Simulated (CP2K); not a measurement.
# Inner-shell spectrum of dimethyl disulfide

Aim: the absorption lines of gas-phase dimethyl disulfide (S L₂,₃ edge), atom by atom, and how they depend on functional, basis and the core-level correction.

Method: linear-response TDDFT with core-valence separation, all-electron GAPW, in CP2K 2026.2.

### Step 1. The starting structure

Bond lengths: C1–S2 1.810 Å, S2–S3 2.057 Å, S3–C4 1.810 Å, C1–H5 1.093 Å, C1–H6 1.093 Å, C1–H7 1.093 Å, C4–H8 1.093 Å, C4–H9 1.093 Å, C4–H10 1.093 Å. Angles: C1–S2–S3 102.0°, S2–C1–H5 110.6°, S2–C1–H6 109.0°, S2–C1–H7 110.7°, H5–C1–H6 108.3°, H5–C1–H7 109.9°, H6–C1–H7 108.3°, S2–S3–C4 101.9°, S3–C4–H8 110.6°, S3–C4–H9 109.0°, S3–C4–H10 110.7°, H8–C4–H9 108.3°, H8–C4–H10 110.0°, H9–C4–H10 108.2°.

### Step 2. Relaxing the start structure

The start structure is a rough guess, built from the bonding pattern.

run.inp reads:

```
&GLOBAL
  PROJECT mol
  RUN_TYPE GEO_OPT
  PRINT_LEVEL LOW
  PREFERRED_DIAG_LIBRARY SCALAPACK
&END GLOBAL
&MOTION
  &GEO_OPT
    OPTIMIZER BFGS
    MAX_ITER 60
    MAX_FORCE 6.0E-4
    MAX_DR 6.0E-3
    RMS_DR 3.0E-3
  &END GEO_OPT
&END MOTION
&FORCE_EVAL
  &DFT
    BASIS_SET_FILE_NAME BASIS_MOLOPT_UZH
    POTENTIAL_FILE_NAME POTENTIAL_UZH
    CHARGE 0
    &MGRID
      CUTOFF 320
      REL_CUTOFF 40
    &END MGRID
    &SCF
      EPS_SCF 1.0E-6
      MAX_SCF 60
    &END SCF
    &XC
      &XC_FUNCTIONAL PBE
      &END XC_FUNCTIONAL
    &END XC
  &END DFT
  &SUBSYS
    &CELL
      ABC 13 13 13
      PERIODIC XYZ
    &END CELL
    &TOPOLOGY
      &CENTER_COORDINATES
      &END CENTER_COORDINATES
    &END TOPOLOGY
    &COORD
      C     1.810300   -0.324600   -0.144300
      S     0.699600    0.431000   -1.357400
      S    -0.615700    1.454600   -0.151200
      C    -1.817300    0.167900    0.269600
      H     2.306400    0.444100    0.454300
      H     2.578000   -0.896200   -0.673000
      H     1.262100   -1.009300    0.508100
      H    -2.296500   -0.220900   -0.632900
      H    -2.591100    0.600100    0.909900
      H    -1.335800   -0.646700    0.816900
    &END COORD
    &KIND C
      BASIS_SET TZV2P-MOLOPT-PBE-GTH-q4
      POTENTIAL GTH-PBE-q4
    &END KIND
    &KIND S
      BASIS_SET TZV2P-MOLOPT-PBE-GTH-q6
      POTENTIAL GTH-PBE-q6
    &END KIND
    &KIND H
      BASIS_SET TZV2P-MOLOPT-PBE-GTH-q1
      POTENTIAL GTH-PBE-q1
    &END KIND
  &END SUBSYS
&END FORCE_EVAL
```

Started as:

```
OMP_NUM_THREADS=4 cp2k.psmp -i run.inp -o run.out
```

Numbers of over 12 decimals in the logs are rounded to 6 here.

The program printed:

```text
 [... set-up and first SCF ...]
    14 DIIS/Diag.  0.25E-06    1.0     0.00000033       -35.3643319762 -2.50E-12
  *** SCF run converged in    14 steps ***
  Electronic density on regular grids:        -25.9999999998        0.0000000002
  Core density on regular grids:               25.9999999976       -0.0000000024
  Total charge density on r-space grids:       -0.0000000022
  Total charge density g-space grids:          -0.0000000022
  Overlap energy of the core charge distribution:               1.76948e-06
[...]
Total charge density on r-space grids:       -0.0000000025
  Total charge density g-space grids:          -0.0000000025
  Overlap energy of the core charge distribution:               1.59244e-06
  Self energy of the core charge distribution:                -83.447122
  Core Hamiltonian energy:                                     22.078803
  Hartree energy:                                              36.121017
  Exchange-correlation energy:                                -10.117859
  Total energy:                                               -35.365159
 ENERGY| Total FORCE_EVAL ( QS ) energy [hartree]            -35.365159
```

Run time: 2.5 min. Hardware: 4 threads of Arm Neoverse V1, shared host; peak memory 1.2 GiB.

The optimisation converged. Bond lengths (Å): C1–S2 1.825, S2–S3 2.038, S3–C4 1.825, C–H 1.096 to 1.100.

### Step 3. S L₂,₃ edge, PBEh(45%), aug-cc-pVDZ

One atom of each bonding pattern is excited: S2 (bonded to C and S), counted 2 times.

run.inp reads:

```
&GLOBAL
  PROJECT mol
  RUN_TYPE ENERGY
  PRINT_LEVEL LOW
  PREFERRED_DIAG_LIBRARY SCALAPACK
&END GLOBAL
&FORCE_EVAL
  &DFT
    BASIS_SET_FILE_NAME EMSL_BASIS_SETS
    POTENTIAL_FILE_NAME POTENTIAL
    AUTO_BASIS RI_XAS MEDIUM
    CHARGE 0
    &MGRID
      CUTOFF 300
      REL_CUTOFF 50
      NGRIDS 5
    &END MGRID
    &QS
      METHOD GAPW
    &END QS
    &POISSON
      PERIODIC NONE
      PSOLVER WAVELET
    &END POISSON
    &SCF
      SCF_GUESS ATOMIC
      EPS_SCF 1.0E-07
      MAX_SCF 60
    &END SCF
    &RELATIVISTIC
      METHOD ZORA
      ZORA_TYPE MP
      TRANSFORMATION ATOM
    &END RELATIVISTIC
    &XC
      &XC_FUNCTIONAL
        &HYB_GGA_XC_PBEH
          _BETA 0.45
        &END HYB_GGA_XC_PBEH
      &END XC_FUNCTIONAL
      &HF
        FRACTION 0.45
        &MEMORY
          MAX_MEMORY 6000
        &END MEMORY
      &END HF
    &END XC
    &XAS_TDP
      &DONOR_STATES
        DEFINE_EXCITED BY_INDEX
        ATOM_LIST 2
        STATE_TYPES 2p
        N_SEARCH 12
        LOCALIZE
      &END DONOR_STATES
      TAMM_DANCOFF T
      N_EXCITED 16
      EXCITATIONS RCS_SINGLET
      EXCITATIONS RCS_TRIPLET
      SOC
      GRID S 150 200
      &KERNEL
        RI_REGION 3
        &XC_FUNCTIONAL
          &HYB_GGA_XC_PBEH
            _BETA 0.45
          &END HYB_GGA_XC_PBEH
        &END XC_FUNCTIONAL
        &EXACT_EXCHANGE
          FRACTION 0.45
        &END EXACT_EXCHANGE
      &END KERNEL
    &END XAS_TDP
    &LOCALIZE
    &END LOCALIZE
  &END DFT
  &SUBSYS
    &CELL
      ABC 14 14 14
      PERIODIC NONE
    &END CELL
    &TOPOLOGY
      &CENTER_COORDINATES
      &END CENTER_COORDINATES
    &END TOPOLOGY
    &COORD
      C     1.879381   -0.322000   -0.135883
      S     0.705397    0.421491   -1.318961
      S    -0.631311    1.413087   -0.142993
      C    -1.886061    0.153974    0.269886
      H     2.356798    0.452924    0.474147
      H     2.641277   -0.828171   -0.746126
      H     1.385259   -1.062809    0.503684
      H    -2.344480   -0.248179   -0.640445
      H    -2.650281    0.674779    0.864754
      H    -1.455979   -0.655097    0.871937
    &END COORD
    &KIND C
      BASIS_SET aug-cc-pVDZ
      POTENTIAL ALL
    &END KIND
    &KIND S
      BASIS_SET aug-cc-pVDZ
      POTENTIAL ALL
    &END KIND
    &KIND H
      BASIS_SET aug-cc-pVDZ
      POTENTIAL ALL
    &END KIND
  &END SUBSYS
&END FORCE_EVAL
```

The program printed:

```text
[banner, memory and clock lines left out]
 [... set-up lines ...]
 [... banner ...]
 TOTAL NUMBERS AND MAXIMUM NUMBERS
  Total number of            - Atomic kinds:                                   3
                             - Atoms:                                         10
                             - Shell sets:                                    62
                             - Shells:                                        70
                             - Primitive Cartesian functions:                124
                             - Cartesian basis functions:                    162
                             - Spherical basis functions:                    154
  Maximum angular momentum of the orbital basis functions:                     2
 SCF PARAMETERS         Density guess:                                    ATOMIC
                        max_scf:                                              60
                        max_scf_history:                                       0
                        max_diis:                                              4
                        eps_scf:                                        1.00E-07
                        eps_scf_history:                                0.00E+00
                        eps_diis:                                       1.00E-01
                        eps_eigval:                                     1.00E-05
                        level_shift [a.u.]:                             0.000000
                        Mixing method:                           DIRECT_P_MIXING
                        No outer SCF
 Extrapolation method: initial_guess
 Number of electrons:                                                         50
 Number of occupied orbitals:                                                 25
 Number of molecular orbitals:                                                25
 Number of orbital functions:                                                154
 Number of independent orbital functions:                                    154
 SCF WAVEFUNCTION OPTIMIZATION
  Step     Update method      Time    Convergence         Total energy    Change
     1 P_Mix/Diag. 0.40E+00    7.8     0.49074248      -879.6984129991 -8.80E+02
     2 P_Mix/Diag. 0.40E+00    2.3     0.29632376      -879.3039386352  3.94E-01
     3 P_Mix/Diag. 0.40E+00    2.3     0.19283609      -879.1442361663  1.60E-01
     4 P_Mix/Diag. 0.40E+00    2.2     0.12425150      -879.0777637358  6.65E-02
     5 P_Mix/Diag. 0.40E+00    2.2     0.07881422      -879.0487989269  2.90E-02
     6 DIIS/Diag.  0.35E-02    2.2     0.05138000      -879.0354822330  1.33E-02
     7 DIIS/Diag.  0.34E-03    2.2     0.00080911      -879.0216007330  1.39E-02
     8 DIIS/Diag.  0.19E-03    2.2     0.00132235      -879.0216016252 -8.92E-07
     9 DIIS/Diag.  0.17E-03    2.2     0.00035777      -879.0216019157 -2.91E-07
    10 DIIS/Diag.  0.16E-04    2.2     0.00002923      -879.0216020318 -1.16E-07
    11 DIIS/Diag.  0.33E-05    2.3     0.00000257      -879.0216020335 -1.71E-09
    12 DIIS/Diag.  0.18E-05    2.2     0.00000145      -879.0216020336 -6.32E-11
    13 DIIS/Diag.  0.78E-06    2.2     0.00000047      -879.0216020336 -1.35E-11
    14 DIIS/Diag.  0.27E-06    2.2     0.00000016      -879.0216020336 -3.07E-12
    15 DIIS/Diag.  0.65E-07    2.2     0.00000004      -879.0216020336  1.02E-12
  *** SCF run converged in    15 steps ***
  Electronic density on regular grids:        -32.3791127734       17.6208872266
  Core density on regular grids:               50.0000000000       -0.0000000000
  Hard and soft densities (Lebedev):         -136.7384203767     -119.1175331359
  Total Rho_soft + Rho1_hard - Rho1_soft      -50.0000000142
  Total charge density (r-space):              -0.0000000142
  Total Rho_soft + Rho0_soft (g-space):         0.0000002886
  Overlap energy of the core charge distribution:               4.3915e-06
  Self energy of the core charge distribution:               -410.575321
  Core Hamiltonian energy:                                   -471.530713
  Hartree energy:                                             118.326003
  Exchange-correlation energy:                                 -9.379409
  Hartree-Fock Exchange energy:                               -28.140887
  GAPW| Exc from hard and soft atomic rho1:                   -26.641351
  GAPW| local Eh = 1 center integrals:                        -51.079928
  Total energy:                                              -879.021602
  !===========================================================================!
  !                              XAS TDP                                      !
  !    Starting TDDFPT driven X-rays absorption spectroscopy calculations     !
  !===========================================================================!
  # Create and initialize the XAS_TDP environment
 LOCALIZE| The spread relative to a set of orbitals is computed
 LOCALIZE| Orbitals to be localized: Those with index between          1 and       12
 LOCALIZE| Spread defined by the Berry phase operator
 LOCALIZE| Optimal unitary transformation generated by Jacobi algorithm
  XAS_TDP| Reference calculation: Restricted Closed-Shell Kohn-Sham
  XAS_TDP| Tamm-Dancoff Approximation (TDA): On
  XAS_TDP| Transition Dipole Representation: VELOCITY
  XAS_TDP| EPS_PGF_XAS: 1.0E-05 (= EPS_PGF_ORB)
  XAS_TDP| EPS_FILTER: 1.0E-10
  XAS_TDP| Radial Grid(s) Info: Kind,  na,  nr
                                   S, 150, 200
  XAS_TDP| RI Region's Radius:  3.00 Ang
  XAS_TDP| XC Kernel Functional(s) used for the kernel:
 [... set-up lines ...]
  XAS_TDP| Exact Exchange Kernel: Yes
  EXACT_EXCHANGE| Scale: 0.450
  EXACT_EXCHANGE| Potential : Coulomb
  EXACT_EXCHANGE| EPS_SCREENING: 1.0E-08
  XAS_TDP| Overlap matrix occupation:  1.00
  # Localizing core orbitals for better identification
    Spread Functional     sum_in -w_i ln(|z_in|^2)    sum_in w_i(1-|z_in|^2)
                          sum_in w_i(1-|z_in|^2)/n
    Initial Spread (Berry) :                35.9565044442       34.6527345637
                                             2.8877278803
    Localization by iterative Jacobi rotation
    Localization  for spin   1 converged in   4478 iterations
    Spread Functional     sum_in -w_i ln(|z_in|^2)    sum_in w_i(1-|z_in|^2)
                          sum_in w_i(1-|z_in|^2)/n
    Total Spread (Berry) :                   1.8104457435        1.8072784321
                                             0.1506065360
  # Diagonalize localized MOs wrt the KS matrix in the subspace of each excited
    atom for better donor state identification.
  # Assign the relevant subset of the   12  lowest energy MOs to excited atoms
                    Associated    Associated        Distance to   MO spread (Ang^2)
  Spin  MO index    atom index     atom kind    MO center (Ang)   -w_i ln(|z_ij|^2)
     1         2             2             S          3.177E-06           3.550E-03
     1         6             2             S          2.600E-03           7.623E-02
     1         7             2             S          6.091E-04           6.824E-02
     1         9             2             S          2.303E-03           6.817E-02
     1        11             2             S          5.942E-05           6.803E-02
  # Integrating the xc kernel on the atomic grids ...
      Excited atom, natoms in RI_REGION:
                 2                    6
  # Computing the RI 3-center Coulomb integrals ...
  # Computing the RI 3-center Exchange integrals for batch    1(/   1) of 1 atoms of kind: S
  # Start of calculations for donor state of type 2p for atom   2 of kind S
    The following localized MO(s) have been associated with the donor state(s)
    based on the overlap with the components of a minimal STO basis:
                                             Spin   MO index     overlap(sum)
                                                1          7          1.54928
                                                1          9          1.41607
                                                1         11          1.23198
    The next best overlap for spin 1 is 0.00805 for MO with index    6
    Mulliken population analysis retricted to the associated MO(s) yields:
                                                  Spin  MO index     charge
                                                     1         7      1.000
                                                     1         9      1.000
                                                     1        11      1.000
    Calculations done:
    First singlet XAS excitation energy (eV):                163.391965
    First triplet XAS excitation energy (eV):                163.155873
    First SOC XAS excitation energy (eV):                    162.781485
  !===========================================================================!
  !     End of TDDFPT driven X-rays absorption spectroscopy calculations      !
  !===========================================================================!
 ENERGY| Total FORCE_EVAL ( QS ) energy [hartree]           -879.021602
```

It took 46 s on 4 threads; peak memory 2 GiB; 1.9 min of CPU time.

154 basis functions. The leading line of an atom is its first one with 35 % of the strongest within 2.5 eV of its lowest line over the strength cut. The first lines with a strength over 0.0003, states within 0.01 eV together:

```
                           atom  energy (eV)  states  strength, one atom
S2 (bonded to C and S), 2 alike       162.83       1              0.0003
                                      162.98       1              0.0021
                                      163.01       1              0.0023
                                      164.06       1              0.0014
                                      164.09       1              0.0022
                                      164.44       1              0.0014
                                      164.59       1              0.0031
```

Broadened with Gaussians of full width 0.5 eV, alike atoms added (oscillator strength per eV; rows of zeros left out):

```
E (eV)    sum
162.50  0.001
162.75  0.009
163.00  0.017
163.25  0.008
163.50  0.001
163.75  0.004
164.00  0.014
164.25  0.020
164.50  0.027
164.75  0.020
165.00  0.005
165.25  0.003
165.50  0.014
165.75  0.021
166.00  0.014
166.25  0.011
166.50  0.006
166.75  0.002
167.00  0.006
167.25  0.011
167.50  0.008
167.75  0.006
168.00  0.007
168.25  0.010
168.50  0.008
168.75  0.007
169.00  0.010
169.25  0.008
169.50  0.006
169.75  0.003
170.00  0.004
170.25  0.004
```

### Step 4. GW2X correction, S L₂,₃ edge

Changed: GW2X switched on. The orbitals of the earlier run with this functional and basis are copied in, so most of the SCF is skipped.

Changes to run.inp since step 3:

```diff
@@ -25,3 +25,3 @@
     &SCF
-      SCF_GUESS ATOMIC
+      SCF_GUESS RESTART
       EPS_SCF 1.0E-07
@@ -72,2 +72,4 @@
       &END KERNEL
+      &GW2X
+      &END GW2X
     &END XAS_TDP
```

The program printed:

```text
 [... SCF ...]
 Total energy:                                              -879.021602
 [...]
  # Start of calculations for donor state of type 2p for atom   2 of kind S
    The following localized MO(s) have been associated with the donor state(s)
    based on the overlap with the components of a minimal STO basis:
                                             Spin   MO index     overlap(sum)
                                                1          7          1.54928
                                                1          9          1.41607
                                                1         11          1.23198
    The next best overlap for spin 1 is 0.00805 for MO with index    6
    Mulliken population analysis retricted to the associated MO(s) yields:
                                                  Spin  MO index     charge
                                                     1         7      1.000
                                                     1         9      1.000
                                                     1        11      1.000
    - GW2X correction for donor MO with spin  1 and MO index    7:
                             iteration                convergence (eV)
                                     1                        9.191298
                                     2                        1.064434
                                     3                        0.006665
      Final GW2X shift for this donor MO (eV):   2.934936
    - GW2X correction for donor MO with spin  1 and MO index    9:
                             iteration                convergence (eV)
                                     1                        9.213765
[...]
Final GW2X shift for this donor MO (eV):   2.969382
    - GW2X correction for donor MO with spin  1 and MO index   11:
                             iteration                convergence (eV)
[...]
2                        1.086305
                                     3                        0.006951
      Final GW2X shift for this donor MO (eV):   3.022787
    Calculations done:
    First singlet XAS excitation energy (eV):                166.414748
    First triplet XAS excitation energy (eV):                166.099705
    First SOC XAS excitation energy (eV):                    165.755571
    Ionization potentials for XPS (GW2X + SOC):              171.813755
                                                             170.758621
                                                             170.659138
  !===========================================================================!
  !     End of TDDFPT driven X-rays absorption spectroscopy calculations      !
  !===========================================================================!
 ENERGY| Total FORCE_EVAL ( QS ) energy [hartree]           -877.395260
```

Run time: 17 s. Hardware: 4 threads; peak memory 2 GiB.

The closing ENERGY line (-877.395 Ha) differs from the SCF total energy (-879.022 Ha); it is printed after the GW2X step and isn't used here.

The lowest line over the strength cut lies at 165.97 eV, against 162.83 eV (PBEh(45%), aug-cc-pVDZ).

Core ionisation energies at this level: S2 170.66/170.76/171.81 eV; the 2p½ level lies 1.10 eV above the 2p3/2 pair.

[end of part 1 of 2]

[Banner, clock and machine lines of the logs are left out without a mark of their own.]

[Logs are printed without paths, hosts, clocks, repeated set-up lines and the standing remarks that a program may print on its own settings, such as how far it seeks lower states.]

[Hosts, paths, dates, database ids (printed as entryN), source tags and the programs' standing remarks are cut or masked in the printed files.]
